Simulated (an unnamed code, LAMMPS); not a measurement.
# Liquid (Li,K)Br at 1100 K (70 atoms): cost and accuracy of settings, part 3 of 3

Aim: see how far forces, energy, pressure and gap of liquid (Li,K)Br at 1100 K (70 atoms) move when the settings change, and what each change costs. A setting counts as converged where the r.m.s. difference of forces stays under 1 % of the r.m.s. force.

unnamed code; Kohn-Sham DFT, PBE, PAW (set soft_2), plane waves.

The cell: 21 Li, 14 K and 35 Br. The starting topology of bonds comes from the classical model. The ion parameters were fitted for water, not for melts. Only the Γ point is sampled in the main run, in a cell whose shortest periodic width is 14 Å.

So far. Step 9 (Functional BLYP): Forces differ from the reference by 21 meV/Å r.m.s., 8.1 % of their size; the pressure by +0.60 GPa. Step 10 (Another setting: accuracy = "medium" and hamiltonian.xc …): Forces differ from the reference by 31 meV/Å r.m.s., 12 % of their size; the pressure by -0.62 GPa and the gap by -0.043 eV.

**11. The ladder side by side**

Differences are against the plane-wave reference (Kohn-Sham DFT, PBE, PAW (set soft_2), plane waves), whose r.m.s. force component is 0.266 eV/Å. Energies are set beside the reference only for runs with its functional, potentials and electron count. The program adds a Pulay correction for the finite basis to its stress, so pressure follows the cutoff otherwise than in a code without one. Times are for 8 threads of Arm Neoverse V2, shared host. The reference's time includes grids, which some other runs skip.

| run | Δ force, r.m.s. (meV/Å) | share of r.m.s. force (%) | Δ energy (meV/atom) | Δ pressure (GPa) | Δ gap (eV) | cycles | time | host memory (GiB) |
| --- | --- | --- | --- | --- | --- | --- | --- | --- |
| reference | - | - | - | - | - | 7 | 13 s | 2.4 |
| functional RPBE | 32.3 | 12.1 | - | 0.877 | 0.187 | 7 | 12 s | 2.4 |
| cutoff 600 eV | 0.047 | 0.0176 | -0.4 | -3.0e-4 | -1.0e-4 | 7 | 20 s | 4.0 |
| k-mesh 2×2×2 | 1.3 | 0.488 | -0.685 | -0.0084 | 0.0032 | 7 | 1.9 min | 12 |
| functional HSE06 | 15.9 | 5.98 | - | -0.211 | 1.07 | 14 | 2.4 min | 5.4 |
| own harder PAW set (780 eV) | 0.393 | 0.147 | - | 7.0e-4 | -9.0e-4 | 12 | 61 s | 7.5 |
| functional BLYP | 21.5 | 8.07 | - | 0.603 | -0.0028 | 7 | 12 s | 2.4 |
| accuracy = "medium" and hamiltonian.xc = "pbesol" | 31.2 | 11.7 | - | -0.617 | -0.0426 | 7 | 12 s | 2.4 |

**12. What the reference run shows**

With the settings judged, the reference run is read for its physics.

Length of the force by element:

| element | coordination | atoms | mean length of the force (eV/Å) | spread | least | most |
| --- | --- | --- | --- | --- | --- | --- |
| Br | all | 35 | 0.445 | 0.187 | 0.103 | 0.963 |
| K | all | 14 | 0.358 | 0.169 | 0.154 | 0.782 |
| Li | all | 21 | 0.424 | 0.195 | 0.125 | 0.851 |

Löwdin charges by element (they lack the spilled electrons, 0.030 e an atom on average):

| element | coordination | atoms | mean charge (e) | spread | least | most |
| --- | --- | --- | --- | --- | --- | --- |
| Br | all | 35 | -0.632 | 0.0218 | -0.677 | -0.593 |
| K | all | 14 | 0.750 | 0.0151 | 0.717 | 0.771 |
| Li | all | 21 | 0.655 | 0.0198 | 0.626 | 0.701 |

Density of states as counts of states in windows of 1 eV (from the Fermi level), total and the larger projections:

| from (eV) | to (eV) | total | Br p | Li s | K s | Br s | K p |
| --- | --- | --- | --- | --- | --- | --- | --- |
| -18 | -16 | 0.0 | 0.0 | 0.0 | 0.0 | 0.0 | 0.0 |
| -16 | -15 | 25.9 | 0.0 | 1.4 | 0.5 | 20.2 | 3.9 |
| -15 | -14 | 102.6 | 0.2 | 1.6 | 0.8 | 37.9 | 62.1 |
| -14 | -13 | 25.4 | 0.1 | 0.2 | 0.1 | 7.3 | 17.7 |
| -13 | -5 | 0.0 | 0.0 | 0.0 | 0.0 | 0.0 | 0.0 |
| -5 | -4 | 14.7 | 13.1 | 1.1 | 0.2 | 0.1 | 0.0 |
| -4 | -3 | 90.3 | 85.2 | 2.5 | 1.3 | 0.3 | 0.2 |
| -3 | -2 | 85.9 | 83.6 | 0.6 | 0.6 | 0.1 | 0.1 |
| -2 | -1 | 19.1 | 18.7 | 0.1 | 0.1 | 0.0 | 0.0 |
| -1 | 1 | 0.0 | 0.0 | 0.0 | 0.0 | 0.0 | 0.0 |
| 1 | 2 | 2.0 | 0.0 | 0.6 | 1.0 | 0.4 | 0.0 |
| 2 | 3 | 13.5 | 1.2 | 3.3 | 5.7 | 1.0 | 0.0 |
| 3 | 4 | 37.2 | 1.7 | 7.6 | 7.8 | 1.1 | 0.0 |
| 4 | 5 | 58.1 | 1.4 | 7.3 | 4.2 | 0.7 | 0.0 |

The curve was stored every 0.10 eV, coarse against its broadening of 0.08 eV, so these counts are rough.

The stored curve holds about 364 of the 434 electrons; the rest, give or take the few that broadening carries across the Fermi level, lie in deeper levels below its range.

The levels nearest the highest filled one (over half full), pooled over k-points and spins:

| level less the highest filled one (eV) | occupation |
| --- | --- |
| -0.406 | 2 |
| -0.346 | 2 |
| -0.309 | 2 |
| -0.252 | 2 |
| -0.162 | 2 |
| 0 | 2 |
| 2.91 | 0 |
| 3.90 | 0 |
| 3.93 | 0 |
| 4.07 | 0 |
| 4.16 | 0 |
| 4.27 | 0 |

Electrostatic potential energy in the bc plane at fractional x = 0.470, with atoms of Li and K and Br within 0.2 Å of it. With pseudopotentials it is smooth inside the atoms' cores, unlike the true potential.

Ten even steps from '0' (-44 eV) to '9' (6 eV), each cell a mean:
```
99999999999999999999899999999999876689
99999999999999999999999999999999841368
99999999999999999999999999999999865579
99999999999999999999999999999999988899
99999999999999999999999999988788999999
99999999998777899999999999863247899999
99999999987534789999999999740015899999
99999999998656789999999999874457899999
99999999999888999999999999998889999999
88999999999999998768999999999999999988
78899999999999983003899999999999999887
78899999999999983004899876789999999987
99999999999999998779999731479999999999
99999999999999999999999865689999999899
99999999999999999999998888999999952248
99999999999999999999632379999999700005
99999999999999999998200028999999830027
99999999999999999998500059999999988889
99999999999999999999987899999999999999
99999878899999999999999999999999888999
99998767899999999987678999997678899999
87889888999999999851015899850004899999
87899999999999999840004899830002899999
99999999999999999875457899974247999999
```
Columns run along b (13.6 Å; values clipped at the 3rd and 97th percentile), rows up along c (13.6 Å). Atoms in or near the plane, at fractional coordinates: Li at (0.66, 0.47), Li at (0.91, 0.93), K at (0.53, 0.07), Br at (0.77, 0.07), Br at (0.58, 0.30), Br at (0.92, 0.34).

Valence density in the bc plane at fractional x = 0.470, with atoms of Li and K and Br within 0.2 Å of it. It is the smooth field of the valence electrons, not physical close to the nuclei.

Ten steps, logarithmic in the rise over the least value, from '0' (0.0 e/Å³) to '9' (6.6 e/Å³), each cell a mean:
```
11100011222110000011211000123332225411
00000001121100000000000000000111179840
00000000111000000111100000000000046520
00000000000000001122110000000000000000
00000000000111111122110000023321000000
00000000002444311111100000357764200000
00000000013676521000000001468875200000
00000000013565421000000000246764100000
00000000001222112221100000012221000000
22100000000001234554310000011110000012
43200000000001245665421000111110000134
43100000000001245665421134311100000124
11000000000000134444311289720000001111
10000000000000011221111157510001233332
21000000000000000011234332100012456654
31000000000011100013556553100013565465
31000001122111000124653564210012456665
10000012333210000124565653200001234443
00000012333210000012344432100000111111
11111122222110000001122110011221111001
33322232111000000124543101234544211112
44432110000000001368886312456565421123
44432100000000001368886312455456421123
33321111111100000246664211345555321112
```
Columns run along b (13.6 Å), rows up along c (13.6 Å). Atoms in or near the plane, at fractional coordinates: Li at (0.66, 0.47), Li at (0.91, 0.93), K at (0.53, 0.07), Br at (0.77, 0.07), Br at (0.58, 0.30), Br at (0.92, 0.34).

Mean Löwdin charges: Br -0.63, K +0.75, Li +0.66 e (they miss 0.49 % of the electrons, so they add up to more than the cell's charge). The largest share in the top eV of filled states is Br p (99 % of the projected weight), and in the lowest eV of empty states K s (54 % of the projected weight).

**13. Structure statistics**

Bonds and neighbours are counted at the geometry of the runs.

Density 2.30 g/cm³, 35.93 Å³ an atom.

Pair distribution functions g(r), in bins of 0.2 Å:

| r (Å) | total | Br-Br | Br-Li | Br-K | Li-Li | Li-K | K-K |
| --- | --- | --- | --- | --- | --- | --- | --- |
| 2.20 | 0.08 | 0.00 | 0.26 | 0.00 | 0.00 | 0.00 | 0.00 |
| 2.40 | 1.11 | 0.00 | 3.68 | 0.00 | 0.00 | 0.00 | 0.00 |
| 2.60 | 1.70 | 0.00 | 5.67 | 0.00 | 0.00 | 0.00 | 0.00 |
| 2.80 | 1.05 | 0.00 | 3.50 | 0.00 | 0.00 | 0.00 | 0.00 |
| 3.00 | 1.04 | 0.00 | 1.39 | 2.92 | 0.53 | 0.00 | 0.00 |
| 3.20 | 0.51 | 0.00 | 0.27 | 1.97 | 0.42 | 0.00 | 0.00 |
| 3.40 | 0.78 | 0.14 | 0.35 | 2.81 | 0.40 | 0.30 | 0.00 |
| 3.60 | 0.88 | 0.49 | 0.42 | 1.91 | 1.44 | 1.03 | 0.00 |
| 3.80 | 1.36 | 1.71 | 0.56 | 1.99 | 2.80 | 0.97 | 0.00 |
| 4.00 | 1.20 | 2.34 | 0.67 | 0.65 | 0.58 | 1.92 | 0.00 |
| 4.20 | 1.29 | 1.84 | 0.46 | 0.82 | 2.83 | 1.55 | 2.31 |
| 4.40 | 1.08 | 1.79 | 0.63 | 0.53 | 1.18 | 1.77 | 0.51 |
| 4.60 | 1.27 | 1.77 | 1.03 | 0.77 | 0.85 | 1.60 | 2.43 |
| 4.80 | 1.10 | 1.69 | 0.89 | 0.72 | 1.37 | 0.89 | 0.91 |
| 5.00 | 1.00 | 0.98 | 0.59 | 0.81 | 1.67 | 1.39 | 2.49 |
| 5.20 | 0.88 | 1.27 | 0.75 | 0.38 | 0.35 | 1.51 | 1.14 |
| 5.40 | 0.73 | 0.51 | 0.70 | 0.28 | 1.25 | 1.52 | 1.03 |
| 5.60 | 0.97 | 0.83 | 0.91 | 1.04 | 0.29 | 1.51 | 1.96 |
| 5.80 | 0.83 | 0.69 | 1.05 | 0.73 | 0.40 | 1.02 | 0.92 |
| 6.00 | 0.87 | 0.36 | 1.55 | 0.91 | 0.25 | 0.66 | 0.83 |
| 6.20 | 0.88 | 0.59 | 1.03 | 0.95 | 0.96 | 0.89 | 1.06 |
| 6.40 | 1.05 | 0.64 | 1.26 | 1.39 | 0.99 | 0.83 | 1.00 |
| 6.60 | 1.10 | 1.02 | 1.42 | 1.31 | 0.62 | 0.54 | 0.92 |

Local excerpt of 15 atoms (numbers count through the whole input) about Br49, picked at random; x, y, z are measured from there.

| atom | x | y | z | distance (Å) | Löwdin charge (e) | Fx | Fy | Fz (eV/Å) |
| --- | --- | --- | --- | --- | --- | --- | --- | --- |
| Br49 | 0.00 | 0.00 | 0.00 | 0.00 | -0.63 | -0.04 | -0.53 | 0.35 |
| Li8 | 0.16 | 2.23 | 0.96 | 2.44 | 0.63 | 0.06 | 0.21 | 0.18 |
| Li17 | -1.27 | -0.60 | 2.15 | 2.56 | 0.67 | 0.05 | -0.15 | 0.30 |
| K27 | -0.52 | 0.67 | -2.91 | 3.03 | 0.72 | -0.20 | 0.24 | -0.15 |
| Li20 | 3.28 | 1.12 | -0.95 | 3.59 | 0.70 | 0.20 | 0.16 | 0.00 |
| K32 | -1.96 | -3.07 | -0.90 | 3.76 | 0.77 | -0.17 | 0.03 | 0.18 |
| Br66 | 2.66 | 2.54 | 1.09 | 3.83 | -0.63 | 0.02 | -0.07 | -0.29 |
| Br44 | -0.23 | 1.11 | 3.75 | 3.91 | -0.62 | 0.29 | -0.06 | -0.06 |
| K26 | 2.85 | -0.16 | 2.72 | 3.94 | 0.75 | -0.06 | -0.03 | 0.16 |
| Li2 | -3.52 | 1.91 | 0.46 | 4.03 | 0.64 | -0.20 | 0.32 | -0.12 |
| Br60 | -1.76 | 3.72 | 0.49 | 4.14 | -0.59 | -0.07 | -0.09 | 0.09 |
| Br57 | -4.17 | -0.43 | 0.63 | 4.24 | -0.62 | -0.06 | -0.44 | 0.06 |
| Br48 | 0.67 | 3.73 | -2.72 | 4.66 | -0.64 | -0.09 | -0.61 | 0.38 |
| Br68 | -0.67 | -3.26 | 3.28 | 4.68 | -0.63 | 0.30 | 0.18 | -0.50 |
| Br43 | 1.89 | -0.63 | -4.24 | 4.69 | -0.66 | 0.48 | 0.35 | -0.18 |

**14. Summary of results**

```
free energy per atom                             : -1762.0357 eV/atom
pressure                                         : -0.5209 GPa
r.m.s. force component                           : 0.2664 eV/Å
gap (highest filled to lowest empty level) : 2.907 eV
wall time of the 8 DFT runs                      : 6.5 min
```

In words: Tightening the reference moves its forces by 0.018 % with a cutoff of 600 eV and 0.49 % with the k-mesh 2×2×2, within the tolerance. Among the changes of functional, dispersion, potentials or spin set against this reference that can be judged, functional RPBE moves the forces most, by 32 meV/Å r.m.s. (12 %). Left aside here: accuracy = "medium" and hamiltonian.xc = "pbesol" (31 meV/Å). The gap changes by +1.07 eV with HSE06.

Between filled and empty levels lie 2.91 eV (at Γ alone); a semilocal functional tends to put such gaps too low. In a disordered cell it changes from sample to sample and from frame to frame.

**Limits.** The force components of 0.27 eV/Å r.m.s. reflect the temperature of the frame as well as the gap between the generating potential and DFT. The pressure of a single frame lacks the kinetic term.

[Logs are printed without paths, hosts, clocks, repeated set-up lines and the standing remarks that a program may print on its own settings, such as how far it seeks lower states.]

[Hosts, paths, dates, database ids (printed as entryN), source tags and the programs' standing remarks are cut or masked in the printed files.]
